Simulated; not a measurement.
## CdPbS3 (model cell, started as cubic perovskite with Pb in the octahedra): following an unstable mode

Aim: this structure of CdPbS3 (model cell, started as cubic perovskite with Pb in the octahedra) is to be tested for unstable modes, and one is followed downhill.

Method: DFT r2SCAN, scalar-relativistic, plane waves, PAW; PAW set soft_1.

The structure was built from a prototype and need not be the compound's stable phase.

### Step 1. The structure

The structure is cubic, space group Pm-3m (No. 221). Conventional cell: a = 5.113 Å, b = 5.113 Å, c = 5.113 Å, α = 90.00°, β = 90.00°, γ = 90.00°. Nearest to Cd lie 12 S at 3.62 Å. Nearest to Pb lie 6 S at 2.56 Å. Nearest to S lie 2 Pb at 2.56 Å. Farther neighbours and most contacts between anions are not listed.

### Step 2. Response at finite wavevector

The cell comes from relaxations at this level that are not shown. Stability and thermal properties need the whole zone. Linear response on a 2×2×2 q mesh gives force constants as far as a supercell of that size would.

input.yaml reads:

```yaml
crystal:
  lattice:
    - [5.1126616353, 0.0, 0.0]
    - [0.0, 5.1126616353, 0.0]
    - [0.0, 0.0, 5.1126616353]
  atoms:
    - { symbol: Cd, position: [0.0, 0.0, 0.0] }
    - { symbol: Pb, position: [0.5, 0.5, 0.5] }
    - { symbol: S, position: [0.5, 0.5, 0.0] }
    - { symbol: S, position: [0.5, 0.0, 0.5] }
    - { symbol: S, position: [0.0, 0.5, 0.5] }
kpoints:
  mp_grid: { grid: [8, 8, 8] }
hamiltonian:
  xc: r2scan
  pseudopotentials: { kind: paw, paw: { folder: soft_1 } }
scf:
  occupations: { method: methfessel_paxton, width: 0.2 }
output:
  eigenvalues: true
phonons:
  method: dfpt
  qmesh: [2, 2, 2]
  temperatures: { t_max: 1000, t_step: 50 }
  qpath:
    path:
      - [[0.0, 0.0, 0.0], [0.0, 0.5, 0.0], [0.5, 0.5, 0.0], [0.0, 0.0, 0.0], [0.5, 0.5, 0.5], [0.0, 0.5, 0.0]]
      - [[0.5, 0.5, 0.5], [0.5, 0.5, 0.0]]
    npoints: 10
```

Run with:

```sh
$ dft run input.yaml --threads 4 --pin off --max-ram 16384MiB --backend cpu --events-out ev --progress --plain --runs-dir out
```

Numbers of over 12 decimals in the logs are rounded to 6 here.

The program printed:

```text
Engine: dft, aarch64-unknown-linux-gnu
Pseudopotentials: kind: paw
Pseudopotential: Cd, paw, valence charge 20, recommended cutoff 500 eV (meta_gga), soft_1/Cd.paw
Pseudopotential: Pb, paw, valence charge 14, recommended cutoff 500 eV (meta_gga), soft_1/Pb.paw
Pseudopotential: S, paw, valence charge 6, recommended cutoff 500 eV (meta_gga), soft_1/S.paw
Functional definition: r2SCAN
  parameter k0 = 0.174
  parameter k1 = 0.065
  parameter a1 = 4.9479
  exchange = r2scan_x(k0 = k0, k1 = k1, a1 = a1)
  correlation = r2scan_c
Crystal: 5 atoms, lattice volume = 133.641 Å³
Basis set: ecut = 500 eV, 3407 PW (Γ), exchange–correlation on 200×200×200 points (125 copies of the dense FFT grid, shifted against one another)
Bands: 32, of which v1, the nominal top of the filled ones, is band 26 counted from 1 (25 counted from 0)
Symmetry: 48 space group operations
k-points: 170 of 512 (irreducible under 2 space group operations, time reversal used)
Non-local potential: Cd, projectors of the file, l = 0: 3, l = 1: 2, l = 2: 2, l = 3: 1
Non-local potential: Pb, projectors of the file, l = 0: 2, l = 1: 2, l = 2: 2, l = 3: 1
Non-local potential: S, projectors of the file, l = 0: 2, l = 1: 2, l = 2: 1
PAW form: soft (Blöchl's): semilocal exchange-correlation on the pseudo side does not see the compensation charge
PAW frozen core: Cd, regenerated for the run's functional (the file was generated under x = pbe(κ = 0.804, μ = 0.219515), c = pbe(β = 0.066725))
PAW frozen core: Pb, regenerated for the run's functional (the file was generated under x = pbe(κ = 0.804, μ = 0.219515), c = pbe(β = 0.066725))
PAW frozen core: S, regenerated for the run's functional (the file was generated under x = pbe(κ = 0.804, μ = 0.219515), c = pbe(β = 0.066725))
PAW one-centre angular grid: Cd, 590 points (default); XC on 160 Gauss nodes
PAW one-centre angular grid: Pb, 590 points (default); XC on 160 Gauss nodes
PAW one-centre angular grid: S, 302 points (default); XC on 160 Gauss nodes
Initial density: superposition of atomic densities (chi_scale 0.1, normalization cell, long waves kept (reshape's long-wave potential 0.05 eV rms))
Initial wavefunctions: pseudopotential atomic-orbital guess
Functional: x = r2scan, c = r2scan; τ floored in thin density (d = 2e-4 eV/Å³)
SCF iter   1: F=—  HF=-22907.274343 eV  |F-HF|=—  |Δ(HF+E_count)|=         —  Δρ=4.40e-2  dr2=3.33e0  dr2_τ=1.67e-2  ethr=3.10e-3  ⟨swp⟩=7.8  Hψ=25770  notcnv=0
preconditioner: auto → Kerker (q_TF=auto, 2.331 Å⁻¹)  [metal: Δε(μ)=0.055 eV  Ē_g=12.434 eV  σ=0.200 eV  W_gap=0.23  n_scr=26 (ndim 8)  ℏωp=21.3 eV  f_vac=0.008  D(μ)=4.05/eV (n_scr^D=26)]
SCF iter   2: F=—  HF=-22906.534260 eV  |F-HF|=—  |Δ(HF+E_count)|=   7.40e-1  S|Δr|=    0.00e0  Δρ=2.07e-2  dr2=8.65e-1  dr2_τ=3.09e-2  ethr=3.10e-3  ⟨swp⟩=2.9  Hψ=13404  notcnv=0  defer=143
SCF iter   3: F=—  HF=-22906.434226 eV  |F-HF|=—  |Δ(HF+E_count)|=   1.00e-1  S|Δr|=    0.00e0  Δρ=7.29e-3  dr2=1.20e-1  dr2_τ=1.23e-3  ethr=1.66e-3  ⟨swp⟩=2.6  Hψ=8755  notcnv=0  defer=133
SCF iter   4: F=—  HF=-22906.428859 eV  |F-HF|=—  |Δ(HF+E_count)|=   5.37e-3  S|Δr|=    0.00e0  Δρ=1.93e-3  dr2=7.17e-3  dr2_τ=2.69e-4  ethr=2.32e-4  ⟨swp⟩=2.1  Hψ=9496  notcnv=0  defer=129
SCF iter   5: F=—  HF=-22906.429358 eV  |F-HF|=—  |Δ(HF+E_count)|=   4.99e-4  S|Δr|=    0.00e0  Δρ=6.70e-4  dr2=1.21e-3  dr2_τ=7.88e-5  ethr=1.38e-5  ⟨swp⟩=2.1  Hψ=8559  notcnv=0  defer=129
SCF iter   6: F=—  HF=-22906.429446 eV  |F-HF|=—  |Δ(HF+E_count)|=   8.78e-5  S|Δr|=    0.00e0  Δρ=2.30e-4  dr2=1.22e-4  dr2_τ=3.61e-6  ethr=2.32e-6  ⟨swp⟩=2.3  Hψ=8478  notcnv=0  defer=129
SCF iter   7: F=—  HF=-22906.429479 eV  |F-HF|=—  |Δ(HF+E_count)|=   3.28e-5  S|Δr|=    0.00e0  Δρ=5.89e-5  dr2=4.89e-6  dr2_τ=3.67e-7  ethr=2.34e-7  ⟨swp⟩=2.0  Hψ=8039  notcnv=0  defer=129
SCF iter   8: F=—  HF=-22906.429496 eV  |F-HF|=—  |Δ(HF+E_count)|=   1.68e-5  S|Δr|=    0.00e0  Δρ=1.79e-5  dr2=7.53e-7  dr2_τ=4.12e-8  ethr=9.40e-9  ⟨swp⟩=2.3  Hψ=9838  notcnv=0  defer=129
SCF iter   9: F=—  HF=-22906.429496 eV  |F-HF|=—  |Δ(HF+E_count)|=   8.75e-8  S|Δr|=    0.00e0  Δρ=6.07e-6  dr2=6.65e-8  dr2_τ=1.15e-9  ethr=1.45e-9  ⟨swp⟩=2.0  Hψ=8991  notcnv=0  defer=129
SCF iter  10: F=—  HF=-22906.429496 eV  |F-HF|=—  |Δ(HF+E_count)|=   1.65e-8  S|Δr|=    0.00e0  Δρ=1.97e-6  dr2=6.21e-9  dr2_τ=2.60e-10  ethr=1.28e-10  ⟨swp⟩=2.0  Hψ=8987  notcnv=0  defer=129
SCF iter  11: F=—  HF=-22906.429496 eV  |F-HF|=—  |Δ(HF+E_count)|=  7.89e-10  S|Δr|=    0.00e0  Δρ=5.61e-7  dr2=4.15e-10  dr2_τ=1.49e-11  ethr=1.19e-11  ⟨swp⟩=2.7  Hψ=10434  notcnv=0  defer=129
SCF iter  12: F=—  HF=-22906.429496 eV  |F-HF|=—  |Δ(HF+E_count)|=  5.09e-11  S|Δr|=    0.00e0  Δρ=2.06e-7  dr2=7.35e-11  dr2_τ=3.99e-12  ethr=1.00e-12  ⟨swp⟩=2.2  Hψ=9347  notcnv=0  defer=129
SCF iter  13: F=-22906.429496 eV  HF=-22906.429496 eV  |F-HF|=3.64e-12  |Δ(HF+E_count)|=  1.09e-11  S|Δr|=    0.00e0  Δρ=6.01e-8  dr2=5.94e-12  dr2_τ=3.06e-13  ethr=1.00e-12  ⟨swp⟩=13.6  Hψ=35399  notcnv=0
SCF 1 converged in 13 iterations: F = -22906.429496 eV  dr2 = 5.94e-12
  greatest PAW one-centre occupation: 1.002 electrons in one spin orbital (limit 2), on the Cd atom at site 0 (counted from 0), in its partial waves of l = 0
Basis set: ecut = 500 eV, 3407 PW (Γ), exchange–correlation on 160×160×160 points (64 copies of the dense FFT grid, shifted against one another)
k-points: 35 of 512
Initial density: read from a saved state, or passed on in memory by an earlier SCF of this step, an earlier step, the calling program or the single point that the run made first
iter 1 solved again at ethr=2.31e-7 eV; its pass at ethr=3.10e-3 eV (dr2=1.20e-4 eV) is discarded
SCF iter   1: F=—  HF=-22906.429489 eV  |F-HF|=—  |Δ(HF+E_count)|=         —  Δρ=5.25e-7  dr2=2.87e-10  dr2_τ=5.15e-11  ethr=2.31e-7  ⟨swp⟩=4.0  Hψ=9044  notcnv=0
eigensolver tolerance schedule: the retry pair's looser diagonalisation over-reported the residual by 418275.59 of it (diagonalisation noise at an unbounded share of the residual, at the tolerance the schedule requests for it); recorded, not acted on — ethr = c·dr2/N_el stays at c = 1.0e-1
preconditioner: auto → Kerker (q_TF=auto, 2.331 Å⁻¹)  [metal: Δε(μ)=0.087 eV  Ē_g=12.526 eV  σ=0.200 eV  W_gap=0.35  n_scr=26 (ndim 8)  ℏωp=21.3 eV  f_vac=0.008  D(μ)=3.39/eV (n_scr^D=26)]
SCF iter   2: F=—  HF=-22906.429491 eV  |F-HF|=—  |Δ(HF+E_count)|=   2.02e-6  S|Δr|=    0.00e0  Δρ=2.40e-7  dr2=5.62e-11  dr2_τ=3.10e-11  ethr=1.00e-12  ⟨swp⟩=5.1  Hψ=3960  notcnv=0
SCF iter   3: F=—  HF=-22906.429491 eV  |F-HF|=—  |Δ(HF+E_count)|=    0.00e0  S|Δr|=    0.00e0  Δρ=1.65e-7  dr2=2.58e-11  dr2_τ=5.67e-12  ethr=1.00e-12  ⟨swp⟩=1.0  Hψ=1120  notcnv=0
SCF iter   4: F=-22906.429491 eV  HF=-22906.429491 eV  |F-HF|=0.00e0  |Δ(HF+E_count)|=  3.64e-12  S|Δr|=    0.00e0  Δρ=5.27e-8  dr2=3.04e-12  dr2_τ=4.14e-13  ethr=1.00e-12  ⟨swp⟩=5.1  Hψ=4068  notcnv=0
SCF 2 converged in 4 iterations: F = -22906.429491 eV  dr2 = 3.04e-12
phonons: the bands overlap, so this run is a metal and interpolates without the dipole-dipole term. If the crystal is really an insulator or semiconductor, its LO-TO splitting is missing
DFPT response loops at Γ: preconditioner auto → Kerker (q_TF=auto, 2.331 Å⁻¹) (partly filled bands, converged f_vac=0.008); β = 1.00, the filter's whole step (`scf.mixing.beta` (0.50) is not read by the response loops under this deck's `scf.mixing.preconditioner`; to damp them name `kerker` or `kerker_dos`, under which they read `scf.mixing.beta`, and type it under 1.00, their step now; both keys bind the ground state too); Broyden in place of MSR1
NSCF: frozen V_eff on 35 k-points
WARN: eigensolver did not converge (k=16): 1 band(s) unlocked after 2 eigensolves, warm-restarted (20 sweeps on the last) at ethr=1.97e-12 eV (storage-precision floor; scheduled 1.00e-12 eV) (lowest unlocked band 31, counted from 0; max residual 3.74e-5 eV among the unlocked bands, 3.74e-5 eV over every band; other slots of this pass that fall short are told together in one closing line; warning suppressed until the next SCF loop or pass starts)
NSCF: frozen V_eff on 250 k-points
DFPT response loops at q = (0, 0, -0.5) (fractional): mixed as the last ones told, above
NSCF: frozen V_eff on 250 k-points
DFPT response loops at q = (0, -0.5, -0.5) (fractional): mixed as the last ones told, above
NSCF: frozen V_eff on 250 k-points
DFPT response loops at q = (-0.5, -0.5, -0.5) (fractional): mixed as the last ones told, above
SCF converged after 13 iterations
Stability not checked: this state was not tested for a lower state beside it, because cold or Methfessel-Paxton smearing, or corrected tetrahedra, fill the levels in a way that the test cannot read (fill_not_monotonic; see scf.lower_state_search)
Free energy (F): -22906.429496 eV
Harris-Foulkes:  -22906.429496 eV  (|F-HF|=3.64e-12)
Internal energy: -22906.435358 eV  (E = F + TS)
E sigma→0 (E₀):  -22906.430961 eV
Entropy (-TS):   0.005862 eV (1.172 meV/atom)
Fermi energy:    5.711209 eV
--- Per-component energies (eV) ---
  E_band       = -683.036858
  E_kinetic    = 1046.319480
  E_local      = -5660.618806  (includes V_loc(G=0)·N_el)
  E_nonlocal   = 536.563239
  E_hartree    = 2442.203779
  E_xc         = -585.414136
  E_vxc        = -623.097440  (∫ρ·V_xc dr)
  E_paw        = -16404.344188  (= ΣΔE_a)
  E_vpaw       = -904.499707  (= ΣTr[D̂ρ^β])
  E_aug_tail   = 0.000009  (compensation charges beyond the density's cutoff)
  E_vtau       = 37.888750  (kinetic-family band-sum trace: ∫τ·v_τ [+ j·A + Jᵃ·Aᵃ] dr)
  E_ewald      = -4281.215972
  E_core_change = 0.071237  (= ΣΔE_core)
  E_smearing   = 0.005862  (= −TS)
  E_closure    = 0.000000  (closes the sum)
  Σ components = -22906.429496   (vs F -22906.429496, Δ=0.00e0)
--- Band table (eV; the first three rows and the last of 170) ---
  k-point 0: bands = [... 22 lower, 4.8863, 4.8863, 4.9282, 4.9282, 4.9282, 4.9473, 12.6068, 12.6068, ... 2 higher]
  k-point 1: bands = [... 22 lower, 4.8268, 4.8268, 4.8865, 4.9296, 4.9296, 5.7354, 11.7528, 12.1958, ... 2 higher]
  k-point 2: bands = [... 22 lower, 4.6436, 4.6436, 4.7898, 4.9706, 4.9706, 6.5877, 10.7716, 11.7754, ... 2 higher]
  k-point 169: bands = [... 22 lower, 5.3421, 5.3421, 5.9945, 5.9945, 5.9945, 9.5207, 9.5207, 9.5207, ... 2 higher]
--- Phonons (Γ-DFPT): 4 representative perturbations + reference, on 170 of 512 k-points (Σ response iterations 32) ---
  k mesh reduced under 2 symmetry operations, with k and −k counted as one. Each operation leaves every solved perturbation unchanged. A smaller set is not considered because the functional reads the kinetic-energy density
  ASR residual: 7.081e-4 → 0.000e0 eV/Å²; symmetrization residual: 2.630e-5 eV/Å²
  ASR residual per site (eV/Å²): 1.86e-5 5.76e-5 7.08e-4 7.08e-4 7.08e-4
  Γ frequencies (cm⁻¹): -192.13 -192.13 -192.13 -131.72 -131.72 -131.72 -8.89 -8.89 -8.89 0.00 0.00 0.00 343.61 343.61 343.61
--- Phonons (arbitrary-q DFPT): 4 irreducible q on the 2×2×2 mesh ---
  q = [0.0000, 0.0000, 0.0000] (star 1, of the zone-centre solve; hermiticity 4.21e-6, symmetrization 1.83e-7): -192.13 -192.13 -192.13 -131.72 -131.72 -131.72 -8.89 -8.89 -8.89 0.00 0.00 0.00 343.61 343.61 343.61
  q = [0.0000, 0.0000, -0.5000] (star 3, 9 solved perturbations in 975 linear systems a pass and spin channel, the states on 125 of 512 k-point pairs; hermiticity 4.92e-6, symmetrization 2.19e-12): -201.78 -157.48 -141.33 -141.33 -134.66 -134.66 -60.24 -46.82 -46.82 27.55 27.55 125.42 303.66 345.57 345.57
  q = [0.0000, -0.5000, -0.5000] (star 3, 9 solved perturbations in 975 linear systems a pass and spin channel, the states on 125 of 512 k-point pairs; hermiticity 5.62e-6, symmetrization 2.42e-12): -192.15 -168.09 -168.09 -127.11 -127.11 -80.58 -68.63 -40.96 -40.96 40.53 125.10 125.10 286.51 328.39 346.03
  q = [-0.5000, -0.5000, -0.5000] (star 1, 4 solved perturbations in 350 linear systems a pass and spin channel, the states on 125 of 512 k-point pairs; hermiticity 2.95e-6, symmetrization 7.35e-12): -194.96 -194.96 -194.96 -113.94 -113.94 -113.94 79.16 79.16 79.16 126.57 126.57 126.57 287.07 287.07 360.59
  sum rule: each row above includes the acoustic sum rule's correction from the zone centre's row sums; it moved no ω² by more than (2.45 cm⁻¹)²
  mesh force constants: q→R imaginary residual 4.49e-18; ASR residual 7.081e-4 → 0.000e0 eV/Å²; symmetrization residual 1.954e-14 eV/Å²
  interpolated dispersion: 62 rows × 15 modes
  density of states and harmonic sums: on the 12×12×12 q-mesh, interpolated from the force constants of a 2×2×2 supercell (no non-analytic term)
  largest difference from the sums on the solved wave vectors: F 1.38e-1 eV, S 1.89e-4 and C_V 5.22e-5 eV/K
  zero-point energy: 0.077723 eV/cell   skipped modes (ω ≤ 0): 700, of them read as no rigid motion or as one in doubt: 697 (8.405e0 modes/cell left out, lowest -201.78 cm⁻¹)   left out of the sums: 5.60e-1 of the cell's modes: C_V's classical limit lies that fraction below 3 k_B per atom; for a crystal, a wire or a layer, F and S can be off by more, and a phonons.interpolated_qmesh denser along its periods is the remedy for the sampling
```

The job ended after 34 min (4 threads of Arm Neoverse V1, shared host; peak memory 4.1 GiB; 2.2 h of CPU time).

This step gave:

```yaml
volume_per_atom: 26.73 Å³
gap_on_the_k_mesh: 0 eV
sum_rule_residual_before_enforcement: 7.08e-4 eV/Å²
lowest_frequency_on_the_path: -201.8 cm⁻¹
point_group: m-3m
highest_frequency_on_the_path_or_at_a_solved_wavevector: 360.6 cm⁻¹
highest_optical_mode_at_the_zone_centre_no_lo_to_term: 343.6 cm⁻¹
lowest_optical_zone_centre_mode: -192.1 cm⁻¹
lowest_mode_on_the_q_mesh_acoustic_modes_at_gamma_apart: -201.8 cm⁻¹
```

Frequencies (cm⁻¹) solved at each irreducible wavevector; negative means imaginary. Frequencies by wavevector, by row:

| q in reciprocal lattice units | star | mode 1 | mode 2 | mode 3 | mode 4 | mode 13 | mode 14 | mode 15 |
| --- | --- | --- | --- | --- | --- | --- | --- | --- |
| 0 0 0 | 1 | -192.1 | -192.1 | -192.1 | -131.7 | 343.6 | 343.6 | 343.6 |
| 0 0 -0.5 | 3 | -201.8 | -157.5 | -141.3 | -141.3 | 303.7 | 345.6 | 345.6 |
| 0 -0.5 -0.5 | 3 | -192.2 | -168.1 | -168.1 | -127.1 | 286.5 | 328.4 | 346 |
| -0.5 -0.5 -0.5 | 1 | -195 | -195 | -195 | -113.9 | 287.1 | 287.1 | 360.6 |

Interpolated from a 2×2×2 q mesh. Phonon branches along the path, in cm⁻¹:

| point | branch 1 | branch 2 | branch 3 | branch 4 | branch 12 | branch 13 | branch 14 | branch 15 |
| --- | --- | --- | --- | --- | --- | --- | --- | --- |
| Γ | -192 | -192 | -192 | -132 | 0 | 344 | 344 | 344 |
| halfway | -197 | -173 | -173 | -143 | 84 | 325 | 345 | 345 |
| X | -202 | -158 | -141 | -141 | 125 | 304 | 346 | 346 |
| halfway | -194 | -170 | -153 | -135 | 125 | 299 | 335 | 346 |
| M | -192 | -168 | -168 | -127 | 125 | 286 | 328 | 346 |
| halfway | -191 | -172 | -159 | -155 | 88 | 318 | 336 | 345 |
| Γ | -192 | -192 | -192 | -132 | 0 | 344 | 344 | 344 |
| halfway | -188 | -171 | -171 | -139 | 91 | 318 | 318 | 349 |
| R | -195 | -195 | -195 | -114 | 127 | 287 | 287 | 361 |
| halfway | -192 | -180 | -170 | -129 | 126 | 297 | 318 | 351 |
| X | -202 | -158 | -141 | -141 | 125 | 304 | 346 | 346 |
| jump to R | -195 | -195 | -195 | -114 | 127 | 287 | 287 | 361 |
| halfway | -194 | -184 | -184 | -119 | 126 | 287 | 308 | 355 |
| M | -192 | -168 | -168 | -127 | 125 | 286 | 328 | 346 |

Symmetry leaves 4 wavevectors to solve. The lowest mode among them, the acoustic zeros apart, lies at q = (0, 0, -0.5) and is imaginary, 201.8i cm⁻¹, so the energy falls along it.

### Step 3. The mode frozen in, largest atomic shift 0 Å

The mode followed lies at q = (0, 0, -0.5) with frequency 201.8i cm⁻¹, the softest among the wavevectors solved. At small amplitude the distorted cell has space group no. 131 by a symmetry search on the positions. The undistorted cell that holds it gives the zero of energy on the same k mesh.

System of this step: CdPbS3 (model cell, started as cubic perovskite with Pb in the octahedra). The structure is cubic, space group Pm-3m (No. 221). The conventional cell has a = 5.113 Å, b = 5.113 Å, c = 5.113 Å, α = 90.00°, β = 90.00°, γ = 90.00°. Cd has 12 S at 3.62 Å nearest. Nearest to Pb lie 6 S at 2.56 Å. S has 2 Pb at 2.56 Å nearest. Nearest to S lie 2 Pb at 2.56 Å. Farther neighbours and most contacts between anions are not listed.

input.yaml reads:

```yaml
crystal:
  lattice:
    - [5.1126616353, 0.0, 0.0]
    - [0.0, 5.1126616353, 0.0]
    - [0.0, 0.0, 10.2253232706]
  atoms:
    - { symbol: Cd, position: [0.0, 0.0, 0.5] }
    - { symbol: Cd, position: [0.0, 0.0, 0.0] }
    - { symbol: Pb, position: [0.5, 0.5, 0.25] }
    - { symbol: Pb, position: [0.5, 0.5, 0.75] }
    - { symbol: S, position: [0.5, 0.5, 0.5] }
    - { symbol: S, position: [0.5, 0.5, 0.0] }
    - { symbol: S, position: [0.5, 0.0, 0.25] }
    - { symbol: S, position: [0.5, 0.0, 0.75] }
    - { symbol: S, position: [0.0, 0.5, 0.25] }
    - { symbol: S, position: [0.0, 0.5, 0.75] }
kpoints:
  mp_grid: { grid: [8, 8, 4] }
hamiltonian:
  xc: r2scan
  pseudopotentials: { kind: paw, paw: { folder: soft_1 } }
scf:
  occupations: { method: methfessel_paxton, width: 0.2 }
output:
  forces: true
  stress: true
  eigenvalues: true
```

The program printed:

```text
[...]
Crystal: 10 atoms, lattice volume = 267.283 Å³
Basis set: ecut = 500 eV, 6801 PW (Γ), exchange–correlation on 160×160×300 points (64 copies of the dense FFT grid, shifted against one another)
Bands: 63, of which v1, the nominal top of the filled ones, is band 52 counted from 1 (51 counted from 0)
Symmetry: 32 space group operations
[...]
k-points: 45 of 256
[...]
k-point 0: bands = [... 48 lower, 4.9282, 4.9282, 4.9282, 4.9473, 5.0343, 5.0343, 6.6436, 7.1921, ... 7 higher]
  k-point 1: bands = [... 48 lower, 4.8865, 4.9295, 4.9295, 5.0153, 5.0153, 5.6487, 5.7354, 7.2455, ... 7 higher]
  k-point 2: bands = [... 48 lower, 4.7898, 4.7898, 4.9706, 4.9706, 4.9706, 4.9706, 6.5877, 6.5877, ... 7 higher]
  k-point 44: bands = [... 48 lower, 5.4168, 5.4168, 5.6335, 5.6335, 5.9949, 5.9949, 9.0141, 9.0141, ... 7 higher]
[key lines of the parts left out:]
SCF converged after 10 iterations
Free energy (F): -45812.858981 eV
Fermi energy:    5.711195 eV
P = ⅓ Tr σ = 0.0012 GPa (0.012 kbar)
```

Run time: 28 s. Hardware: 4 threads; peak memory 1.6 GiB; 1.8 min of CPU time.

This step gave:

```yaml
pressure: 0.001174 GPa
energy_from_the_undistorted_cell: 0 meV/atom
```

The run ends at a pressure of 0.00 GPa.

(Part 1 of 3 ends here.)

[Logs are printed without paths, hosts, clocks, repeated set-up lines and the standing remarks that a program may print on its own settings, such as how far it seeks lower states.]

[Hosts, paths, dates, database ids (printed as entryN), source tags and the programs' standing remarks are cut or masked in the printed files.]
